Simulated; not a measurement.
# SiC/Be2C/TaN: a contact from a semiconductor to a metal, part 3 of 5

Is SiC/Be2C/TaN a contact for electrons or for holes? The semiconductor is SiC zinc blende(111), undoped, with its far face capped by hydrogen, and the metal is TaN rock salt(111), with Be2C fluorite(111) between them (whole trilayers). After relaxation the nearest pair at the metal is Ta–Be at 2.67 Å, at a slant. The common net has a side of 3.097 Å, which strains the semiconductor by +0.0 %, the layer between by +1.1 % and the metal by -0.9 %, against typed lattice constants near PBE's. The first steps treat the bulk crystals alone.

PBE DFT, plane waves, PAW files (the session's first sound run).

So far. Step 4 (Relaxing the interfaces): The largest force component on a free atom ends at 0.0098 eV/Å. At one or more of this run's solves the program warned of density in the dipole ramp over its bound, where dipole, forces and levels can be off.

## (5) The contact's transmission, atomic planes in the barrier 6, gap between the electrodes 7.97 Å

This step: PBE DFT, plane waves, PAW files; ballistic transmission by layer matching between semi-infinite leads.

System of this step: SiC/Be2C/TaN. The cell holds 35 atoms: 9 C, 7 Si, 4 Be, 7 Ta, 7 N and 1 H. Its edges and angles: a = 3.097 Å, b = 3.097 Å, c = 55.551 Å, α = 90.0°, β = 90.0°, γ = 120.0°. Regions: left electrode, 14 atoms (7 C and 7 Si); barrier, 6 atoms (4 Be and 2 C); right electrode, 14 atoms (7 Ta and 7 N). Vacuum lies along c.

The semiconductor is one lead and the metal the other. The lead's open channels mark its band edges against the Fermi level.

File input.yaml:

```yaml
crystal:
  lattice:
    - [3.097, 0.0, 0.0]
    - [-1.5485, 2.6820806755, 0.0]
    - [0.0, 0.0, 55.550612642]
  atoms:
    - { symbol: C, position: [0.66666667, 0.33333333, 0.1458129733] }
    - { symbol: Si, position: [0.0, 0.0, 0.1571919538] }
    - { symbol: C, position: [0.0, 0.0, 0.1913331271] }
    - { symbol: Si, position: [0.33333333, 0.66666667, 0.2027121076] }
    - { symbol: C, position: [0.33333333, 0.66666667, 0.2368532809] }
    - { symbol: Si, position: [0.66666667, 0.33333333, 0.2482322614] }
    - { symbol: C, position: [0.66666667, 0.33333333, 0.2823734347] }
    - { symbol: Si, position: [0.0, 0.0, 0.2937524152] }
    - { symbol: C, position: [0.0, 0.0, 0.3278935885] }
    - { symbol: Si, position: [0.33333333, 0.66666667, 0.339272569] }
    - { symbol: C, position: [0.33333333, 0.66666667, 0.3734137423] }
    - { symbol: Si, position: [0.66666667, 0.33333333, 0.3847927228] }
    - { symbol: C, position: [0.66666667, 0.33333333, 0.4190618813] }
    - { symbol: Si, position: [0.0, 0.0, 0.4301084176] }
    - { symbol: Be, position: [0.33333333, 0.66666667, 0.4720255359] }
    - { symbol: C, position: [0.66666667, 0.33333333, 0.4828140091] }
    - { symbol: Be, position: [0.0, 0.0, 0.4925792711] }
    - { symbol: Be, position: [0.66666667, 0.33333333, 0.5163282229] }
    - { symbol: C, position: [0.0, 0.0, 0.527434525] }
    - { symbol: Be, position: [0.33333333, 0.66666667, 0.5378799954] }
    - { symbol: Ta, position: [0.66666667, 0.33333333, 0.5734997125] }
    - { symbol: "N", position: [0.0, 0.0, 0.596056061] }
    - { symbol: Ta, position: [0.33333333, 0.66666667, 0.6187629246] }
    - { symbol: "N", position: [0.66666667, 0.33333333, 0.6419652758] }
    - { symbol: Ta, position: [0.0, 0.0, 0.6651676271] }
    - { symbol: "N", position: [0.33333333, 0.66666667, 0.6883699784] }
    - { symbol: Ta, position: [0.66666667, 0.33333333, 0.7115723296] }
    - { symbol: "N", position: [0.0, 0.0, 0.7347746809] }
    - { symbol: Ta, position: [0.33333333, 0.66666667, 0.7579770322] }
    - { symbol: "N", position: [0.66666667, 0.33333333, 0.7811793834] }
    - { symbol: Ta, position: [0.0, 0.0, 0.8043817347] }
    - { symbol: "N", position: [0.33333333, 0.66666667, 0.8275840859] }
    - { symbol: Ta, position: [0.66666667, 0.33333333, 0.8507864372] }
    - { symbol: "N", position: [0.0, 0.0, 0.8739887885] }
    - { symbol: H, position: [0.66666667, 0.33333333, 0.1260112115] }
kpoints:
  mp_grid: { grid: [12, 12, 1] }
scf:
  occupations: { method: fermi_dirac, width: 0.1 }
  max_iter: 150
hamiltonian:
  xc: pbe
efield:
  axis: 3
  dipole_correction: true
output:
  transmission:
    kmesh: [18, 18]
    e_range: [-2.5, 2.5]
    de: 0.05
    leads: [[5, 7], [27, 29]]
  dos: { projected: true, e_range: [-6, 5], de: 0.05 }
  write_potential: true
  write_density: true
  volumetric_format: npy
  elf: true
```

Command:

```bash
$ dft run input.yaml --threads 4 --pin off --max-ram 16384MiB --backend cpu --events-out ev --progress --plain --runs-dir out
```

Numbers of over 12 decimals in the logs are rounded to 6 here.

The program printed:

```text
[...]
Crystal: 35 atoms, lattice volume = 461.426 Å³
Basis set: ecut = 420 eV, 8957 PW (Γ)
Bands: 135, of which v1, the nominal top of the filled ones, is band 100 counted from 1 (99 counted from 0)
Symmetry: 6 space group operations
[...]
k-points: 19 of 144 (time reversal used)
[...]
SCF iter   1: F=—  HF=-79321.536308 eV  |F-HF|=—  |Δ(HF+E_count)|=         —  Δρ=7.99e-3  dr2=1.48e1  ethr=1.77e-3  p=-0.200 e·Å  D=-7.85e-2 V/Å  ΔV_dip=4.36 eV  dr2_dipole=1.87e0  V_vac-E_F(+/−)=6.63/2.25 eV  ⟨swp⟩=9.4  Hψ=14545  notcnv=0  defer=71
[...]
SCF iter  19: F=-79321.329290 eV  HF=-79321.329290 eV  |F-HF|=7.08e-8  |Δ(HF+E_count)|=   2.78e-8  Δρ=1.87e-6  dr2=5.91e-8  ethr=5.03e-11  p=-0.191 e·Å  D=-7.50e-2 V/Å  ΔV_dip=4.17 eV  dr2_dipole=2.70e-8  V_vac-E_F(+/−)=7.39/3.22 eV  ⟨swp⟩=19.2  Hψ=10126  notcnv=0
[...]
SCF 1 converged in 19 iterations: F = -79321.329290 eV  dr2 = 5.91e-8
[...]
transmission: 180 of 1776 steps passed
transmission: 356 of 1776 steps passed
[...]
transmission: 1776 of 1776 steps passed
WARN: The output density's exchange-correlation potential varies sharply where the density is thin. Do not read a vacuum level from v_tot or v_xc, or from such a field of the output density. On a cell that repeats whose density bears no net charge and no dipole along the vacuum's axis use v_es (v_loc + v_h of the components); under efield.dipole_correction with no amplitude use v_es + v_field, which holds any externa [...]
SCF converged after 19 iterations
Free energy (F): -79321.329290 eV
[...]
Internal energy: -79321.087699 eV  (E = F + TS)
E sigma→0 (E₀):  -79321.208495 eV
Entropy (-TS):   -0.241591 eV (-6.903 meV/atom)
Fermi energy:    9.695763 eV
Dipole field:    D = -0.075128 V/Å  (p = -0.191577 e·Å, saw-weighted, corrected)
Work function:   Φ+ = 7.3913 eV   Φ− = 3.2178 eV
[...]
--- Band table (eV; the first three rows and the last of 19) ---
  k-point 0: bands = [... 96 lower, 8.7618, 9.0138, 9.0138, 9.1902, 9.1902, 9.2153, 9.6087, 9.7717, ... 31 higher]
  k-point 1: bands = [... 96 lower, 8.6887, 8.8511, 8.9595, 9.0328, 9.2806, 9.4331, 9.5983, 9.8344, ... 31 higher]
  k-point 2: bands = [... 96 lower, 8.6736, 8.7848, 9.1016, 9.3236, 9.4935, 9.7112, 9.9134, 10.1312, ... 31 higher]
  k-point 18: bands = [... 96 lower, 9.3061, 9.4768, 9.6549, 9.6984, 10.1424, 10.2172, 10.3125, 10.7153, ... 31 higher]
--- Transmission ---
  basis      : 73 plane waves across, 48 finite elements along
  points     : 37, standing for a mesh of 18 x 18
  energies   : 101 from -2.500000 to 2.500000 eV about the Fermi level, 0.050000 eV apart; the leads are filled to 0.000000 eV, and channels, transmission and decay are at 0.000000 eV
  crystal 0  : C1Si1, at the sites [5, 7], period 2.5287 Å, over 16.44 Å; its Hamiltonian steps by up to 10.9 meV
    offset         : up to 0.0000 Å between an atom of the period and one for which it stands
    channels       : 0.000000e0 a spin
    conductance    : none, the energies end too early or step too widely for 300 K: set another output.transmission.e_range or a lower de, or, where they end at an eighth of basis.ecutwfc, a higher one
    slowest decay  : 0.1602 /Å at (0.5000, 0.0000)
  crystal 1  : Ta1N1, at the sites [27, 29], period 2.5778 Å, over 15.47 Å; its Hamiltonian steps by up to 25.8 meV: too much for a lead, lay more layers or, if its atoms are ordered, name the step of that order
[...]
channels       : 1.777778e0 a spin
[...]
slowest decay  : 0.0315 /Å at (0.3333, 0.3333)
  junction   : crystal 0 to crystal 1, 16.95 to 39.40 Å
    transmission   : 0.000000e0 a spin
[...]
```

It took 2.5 min on 4 threads of Arm Neoverse V2, shared host; peak memory 2.4 GiB; 9.9 min of CPU time.

This run has no spin polarisation although its electron count is odd.

This step gave:

```
free energy                                         : -79321.3293 eV
Fermi energy                                        : 9.696 eV
level to which the leads are filled                 : 0 eV from the Fermi level
transmission at the Fermi level (a spin, zone mean) : 0
channels of the lower lead                          : 0
channels of the upper lead                          : 1.778
potential step in the lower lead                    : 10.9 meV
potential step in the upper lead                    : 25.8 meV
```

One spin. The transmission, zone mean by energy, zero at the Fermi level:

```tsv
energy (eV)	transmission, zone mean
-2.50	0.266
-2.35	0.167
-2.25	0.139
-2.20	0.157
-2.10	0.128
-1.95	0.126
-1.85	0.135
-1.80	0.130
-1.70	0.0960
-1.55	0.0805
-1.40	0.0637
-1.30	0.0309
-1.15	0.00875
-1.00	5.3e-5
-0.90	0
-0.75	0
-0.60	0
-0.45	0
-0.35	0
-0.20	0
-0.05	0
0.00	0
0.05	0
0.20	0
0.35	0
0.45	8.5e-5
0.60	5.7e-4
0.75	0.00180
0.90	0.00419
1.00	0.00684
1.15	0.0653
1.30	0.0313
1.40	0.0268
1.55	0.0386
1.70	0.0409
1.80	0.0499
1.95	0.0616
2.10	0.101
2.25	0.116
2.35	0.129
2.50	0.117
```

One spin. Open channels, zone mean against energy, zero at the Fermi level:

```tsv
energy (eV)	lower lead	upper lead
-2.400	1.41	0.917
-2.200	1.28	1.01
-2.000	0.972	1.07
-1.800	0.75	1.15
-1.600	0.583	1.26
-1.400	0.380	1.39
-1.200	0.194	1.44
-1.000	0.00926	1.52
-0.800	0	1.59
-0.600	0	1.74
-0.400	0	1.76
-0.200	0	1.83
0.000	0	1.78
0.200	0	1.80
0.400	0.00926	1.90
0.600	0.0278	2.01
0.800	0.0648	2.19
1.000	0.139	2.19
1.200	0.176	2.49
1.400	0.213	2.56
1.600	0.306	2.81
1.800	0.343	2.85
2.000	0.435	2.49
2.200	0.528	2.57
2.400	0.602	2.43
```

Projected DOS an atom over height of the atomic layer and energy from the Fermi level. Layers: H C Si C Si C Si C Si C Si C Si C Si Be C Be Be C Be Ta N Ta N Ta N Ta N Ta N Ta N Ta N; projections on atoms miss part of the total, and the computed bands can run out at the top of the range; a column is the mean of 3 neighbouring layers, the last of those left over.

Ten even steps from '0' (0.00 states/eV) to '9' (1.57 states/eV), each cell a mean:
```
112110043432
111110042331
112110042336
100010034634
011110044644
000010064744
000000084644
000000063523
000000052322
000010031311
000020032321
000010021211
000001021212
121201011219
132312010106
232323130114
242421110002
233321110005
232321200001
222221201000
221221112120
222221123341
```
Columns: height of the atomic layer (Å) from 7.94 to 47.9 (not evenly spaced); rows upwards: energy from the Fermi level (eV) from -6 to 5.

Electrostatic potential energy in the ca plane at fractional y = 0.333, with atoms of C and Si and Be and Ta and N and H within 0.2 Å of it. With pseudopotentials it is smooth inside the atoms' cores, unlike the true potential.

Ten even steps from '0' (-54 eV) to '9' (13 eV), each cell a mean:
```
99999999998657898788999999888998789999864457
99999999986213784148999998315885358998730025
99999999984001672017999997102773147998620005
99999999986213785248999998426886468999741026
99999999998767899888999999889998889999875567
99988889999999999988899999999999998899988888
99988789999999999887899998888899998899999999
99998889999989999988899999999999998999988788
```
Columns run along c (16.0 Å, from fractional 0.31 to 0.60 of the cell; values clipped at the 3rd and 97th percentile), rows up along a (3.1 Å). Atoms in or near the plane, at fractional coordinates: Si at (0.38, 0.67), C at (0.42, 0.67), C at (0.48, 0.67), Be at (0.52, 0.67), Ta at (0.57, 0.67).

Valence density in the ca plane at fractional y = 0.333, with atoms of C and Si and Be and Ta and N and H within 0.2 Å of it. It is the smooth field of the valence electrons, not physical close to the nuclei.

Ten steps, logarithmic in the rise over the least value, from '0' (0.1 e/Å³) to '9' (4.3 e/Å³), each cell a mean:
```
22234322234544445665321134665433444332368875
10012110134334567776310136777543233322589997
10001100133214567876410146787653123222599997
10122211234434567776310135777543333322589996
22344322235544345665321134565433444432357765
33455543345543223444322123444333455433334444
34566543345542112344332223343323455543333345
33455533345543223444322123444333455433334444
```
Columns run along c (16.0 Å, from fractional 0.31 to 0.60 of the cell), rows up along a (3.1 Å). Atoms in or near the plane, at fractional coordinates: Si at (0.38, 0.67), C at (0.42, 0.67), C at (0.48, 0.67), Be at (0.52, 0.67), Ta at (0.57, 0.67).

ELF in the ca plane at fractional y = 0.333, with atoms of C and Si and Be and Ta and N and H within 0.2 Å of it. It is the smooth field of the valence electrons, not physical close to the nuclei.

Ten even steps from '0' (0.00) to '9' (0.83), each cell a mean:
```
89996312589997534665421367423321137885222232
85785102687579710133212776842222379688522222
61374102684059810012113841762222487259632223
86885102688689720233212777842222379788422222
89986322589997435776432356423322236874212343
46766543357764236898644322246522322331332366
23445653234532247999655543367523431222442377
57876543367874336898543322246522322432332355
```
Columns run along c (16.0 Å, from fractional 0.41 to 0.70 of the cell), rows up along a (3.1 Å). Atoms in or near the plane, at fractional coordinates: C at (0.42, 0.67), C at (0.48, 0.67), Be at (0.52, 0.67), Ta at (0.57, 0.67), N at (0.64, 0.67).

The semiconductor's channels close between -1.00 and +0.40 eV. In the worse lead the potential repeats within 25.8 meV, which the program flags as too much for a lead, so the metal lead, which has this step, is on the short side. At one or more of this run's solves the program warned of density in the dipole ramp over its bound, where dipole, forces and levels can be off.

(Continued in part 4 of 5.)

[Logs are printed without paths, hosts, clocks, repeated set-up lines and the standing remarks that a program may print on its own settings, such as how far it seeks lower states.]

[Hosts, paths, dates, database ids (printed as entryN), source tags and the programs' standing remarks are cut or masked in the printed files.]
